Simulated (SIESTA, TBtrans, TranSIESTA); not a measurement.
# Transport through 11 atomic layers of ZnSe(001), Se-terminated, between Au(100) leads (relaxed at zero bias, lead layers held), part 4 of 4

Which level of theory is enough for the transmission of 11 atomic layers of ZnSe(001), Se-terminated, between Au(100) leads (relaxed at zero bias, lead layers held)? The current runs along the third cell vector; the first and last atoms are layers of the leads.

SIESTA 5.4.2, TranSIESTA 5.4.2 and TBtrans 5.4.2; PBE, numerical atomic orbitals (DZP), PseudoDojo norm-conserving files converted to PSML; other levels are named step by step (the session's first sound run).

So far, conductance (G₀): step 5 (T(E) at 0 V) 0.00385; step 7 (case periodic cell) 0.00329; step 9 (case basis SZP, periodic cell) 6.9e-4; step 11 (LDA PseudoDojo norm-conserving, case functional LDA, periodic …) 0.00512.

## Step 13: Transmission at zero bias

This step: PBE, numerical atomic orbitals (DZP), PseudoDojo norm-conserving files converted to PSML; Hamiltonian of the periodic cell between leads' self-energies (TBtrans 5.4.2).

File TBT.fdf:

```
TS.Voltage 0 eV
TBT.HS DEV.TSHS
%block TBT.k
  24 0 0 0.0
  0 24 0 0.0
  0 0 1 0.0
%endblock TBT.k
%block TBT.Contour.line
  from -0.62 eV to 0.62 eV
  delta 0.04 eV
  method mid-rule
%endblock TBT.Contour.line
TBT.T.Bulk true
TBT.DOS.Gf true
TBT.T.Eig 0
TBT.Elecs.Eta 0.0001 eV
%include DEV.fdf
```

Launch:

```sh
$ OMP_NUM_THREADS=1 mpirun -n 4 tbtrans TBT.fdf > dense.tbt0.out
```

What it wrote:

```text
[set-up: chosen lines alone; mixer, timer, moment and ruler lines and repeats of a warning are left out throughout]
                           *  WELCOME TO TBtrans  *
reinit: Reading from file TBT.fdf
reinit: System Label: DEV
tbt: Number of transport k-points = 290
tbt: Electronic temperature (reference)             =  300.0000 K
tbt: No applied bias
tbt:           >> Electrodes <<
tbt: >> Left
tbt:   Chemical shift                               =    0.000000 eV
tbt:   Electronic temperature                       =  300.000000 K
[...]
tbt:   Electronic temperature                       =  300.000000 K
tbt:   Electrode self-energy imaginary Eta          =  0.1000E-03 eV
ts:              >> TBtrans contour <<
 Left principal cell is perfect!
 Right principal cell is perfect!
Region (21): [A]-device
  [ 9 -- 29 ]
  [ 1 -- 8 ]
  [ 9 -- 14 ]
  [ 30 -- 37 ]
  [ 23 -- 29 ]
Region (5): [TRI] device region
tbt: [memory] sum of electrode and sparse: 9.847 MB
tbt: Estimated file size of DEV.TBT.nc: 24.021 MB
[...]
Currents (ensure entire Fermi function window):
Left -> Right, V [V] / I [A]:  0.00000     V /  0.00000     A
Left -> Right, V [V] / P [W]:  0.00000     V /  0.00000     W
```

Wall time 17 min (4 MPI ranks of Arm Neoverse V1, shared host); peak memory 0.22 GiB.

One spin. Transmission against energy, zero at the Fermi level:

| energy (eV) | transmission |
| --- | --- |
| -0.600 | 0.0125 |
| -0.560 | 0.0114 |
| -0.520 | 0.00711 |
| -0.480 | 0.00574 |
| -0.440 | 0.00468 |
| -0.400 | 0.00438 |
| -0.360 | 0.00429 |
| -0.320 | 0.00468 |
| -0.280 | 0.00370 |
| -0.240 | 0.00418 |
| -0.200 | 0.00345 |
| -0.160 | 0.00328 |
| -0.120 | 0.00320 |
| -0.080 | 0.00316 |
| -0.040 | 0.00313 |
| 0.000 | 0.00313 |
| 0.040 | 0.00314 |
| 0.080 | 0.00318 |
| 0.120 | 0.00323 |
| 0.160 | 0.00332 |
| 0.200 | 0.00343 |
| 0.240 | 0.00358 |
| 0.280 | 0.00376 |
| 0.320 | 0.00396 |
| 0.360 | 0.00420 |
| 0.400 | 0.00448 |
| 0.440 | 0.00481 |
| 0.480 | 0.00520 |
| 0.520 | 0.00566 |
| 0.560 | 0.00621 |
| 0.600 | 0.00686 |

The conductance is 0.00314 G0, 18 % under that of the case PBE, DZP. Per area that is a resistance of 0.714 Ω µm².

## Step 14: Levels compared

This step: transmission of one junction over levels of basis, functional and code, with cost (SIESTA post-processed).

The levels are set side by side. They share one geometry, unless a row names other leads, so they differ by the settings that each row names.

Times from shared hosts. Ladder, by row:

```csv
level,program,"T at E_F, sum over listed spins",conductance (G0),r.m.s. of T(E) from the first row,"core-minutes, all zero-bias steps"
"PBE, DZP",TBtrans,0.00383,0.003847,0,61.32
periodic cell,TBtrans,0.003279,0.003294,0.004659,51.45
"basis SZP, periodic cell",TBtrans,6.82e-4,6.85e-4,0.004466,19.09
"functional LDA, periodic cell",TBtrans,0.005089,0.005116,0.004569,52.94
"periodic cell, transverse k mesh 24×24",TBtrans,0.003129,0.003144,0.001973,101
```

1e-10 stands for smaller values and for energies where a level's lead has no channel. Table of transmission by energy, zero at the Fermi level:

| energy (eV) | PBE, DZP | periodic cell | basis SZP, periodic cell | functional LDA, periodic cell | periodic cell, transverse k mesh … |
| --- | --- | --- | --- | --- | --- |
| -0.600 | 0.00762 | 0.0324 | 0.00241 | 0.0128 | 0.0125 |
| -0.560 | 0.00498 | 0.00826 | 0.00241 | 0.0268 | 0.0114 |
| -0.520 | 0.00449 | 0.00649 | 0.00151 | 0.0108 | 0.00711 |
| -0.440 | 0.00464 | 0.00514 | 0.00165 | 0.00671 | 0.00468 |
| -0.400 | 0.00488 | 0.00485 | 0.00259 | 0.00612 | 0.00438 |
| -0.360 | 0.00566 | 0.00501 | 0.00154 | 0.00759 | 0.00429 |
| -0.320 | 0.00407 | 0.00547 | 0.00116 | 0.00682 | 0.00468 |
| -0.280 | 0.00382 | 0.00401 | 0.00102 | 0.00858 | 0.00370 |
| -0.200 | 0.00367 | 0.00353 | 8.6e-4 | 0.00543 | 0.00345 |
| -0.160 | 0.00365 | 0.00342 | 8.1e-4 | 0.00524 | 0.00328 |
| -0.120 | 0.00366 | 0.00335 | 7.7e-4 | 0.00513 | 0.00320 |
| -0.080 | 0.00370 | 0.00330 | 7.4e-4 | 0.00508 | 0.00316 |
| -0.040 | 0.00375 | 0.00328 | 7.1e-4 | 0.00507 | 0.00313 |
| 0.000 | 0.00383 | 0.00328 | 6.8e-4 | 0.00509 | 0.00313 |
| 0.040 | 0.00393 | 0.00330 | 6.6e-4 | 0.00514 | 0.00314 |
| 0.080 | 0.00405 | 0.00333 | 6.4e-4 | 0.00523 | 0.00318 |
| 0.120 | 0.00420 | 0.00339 | 6.3e-4 | 0.00535 | 0.00323 |
| 0.160 | 0.00437 | 0.00347 | 6.2e-4 | 0.00551 | 0.00332 |
| 0.200 | 0.00458 | 0.00357 | 6.1e-4 | 0.00572 | 0.00343 |
| 0.280 | 0.00509 | 0.00385 | 6.0e-4 | 0.00626 | 0.00376 |
| 0.320 | 0.00540 | 0.00404 | 6.0e-4 | 0.00662 | 0.00396 |
| 0.360 | 0.00577 | 0.00426 | 6.0e-4 | 0.00704 | 0.00420 |
| 0.400 | 0.00619 | 0.00453 | 6.0e-4 | 0.00755 | 0.00448 |
| 0.440 | 0.00668 | 0.00484 | 6.1e-4 | 0.00815 | 0.00481 |
| 0.520 | 0.00792 | 0.00566 | 6.2e-4 | 0.00974 | 0.00566 |
| 0.560 | 0.00871 | 0.00620 | 6.4e-4 | 0.0108 | 0.00621 |
| 0.600 | 0.00964 | 0.00685 | 6.5e-4 | 0.0121 | 0.00686 |

## Step 15: Summary of results

- conductance, PBE, DZP: 0.00385 G₀
- conductance, periodic cell: 0.00329 G₀
- conductance, basis SZP, periodic cell: 6.9e-4 G₀
- conductance, functional LDA, periodic cell: 0.00512 G₀
- conductance, periodic cell, transverse k mesh 24×24: 0.00314 G₀
- largest force component left on a free atom in the relaxation shown, at its settings: 0.0522 eV/Å

What this shows: The conductance is 0.00385 G0 by PBE, DZP and spans 6.9e-4 (basis SZP, periodic cell) to 0.00512 G0 (functional LDA, periodic cell) over the 5 levels of the ladder counted here; side tests aren't counted. So the choice decides the result. In the case PBE, DZP the junction passes 0.20 % of what the lead's channels allow. Among rungs that give a conductance the cost spans 19 to 101 core-minutes on shared hosts, where costs within about 30 % count as alike and the number of cycles enters too; no other level comes within 10 % of the conductance by PBE, DZP. T(E) is not on one transverse mesh throughout (12×12 and 24×24), so differences between cases hold the meshes' errors too. TranSIESTA warns that the electrodes have fewer than the 20 k-points along the current that it recommends. The first level has open boundaries; rungs on a periodic cell are best compared with each other, since against an open run the change of boundary enters too. The barrier is strained to the lead's lattice, with one termination and registry; semilocal functionals give it too small a gap. Spin-orbit coupling is left out. Of the session's 17 records, 4 are not shown: repeated electrode runs and relaxations, cycles of the same form as earlier ones, some side tests of settings, or summaries that rest on unsound runs.

[Logs are printed without paths, hosts, clocks, repeated set-up lines and the standing remarks that a program may print on its own settings, such as how far it seeks lower states.]

[Hosts, paths, dates, database ids (printed as entryN), source tags and the programs' standing remarks are cut or masked in the printed files.]

[The hand estimate by Mott's formula is printed only where it lies within 25 % of the full integral.]
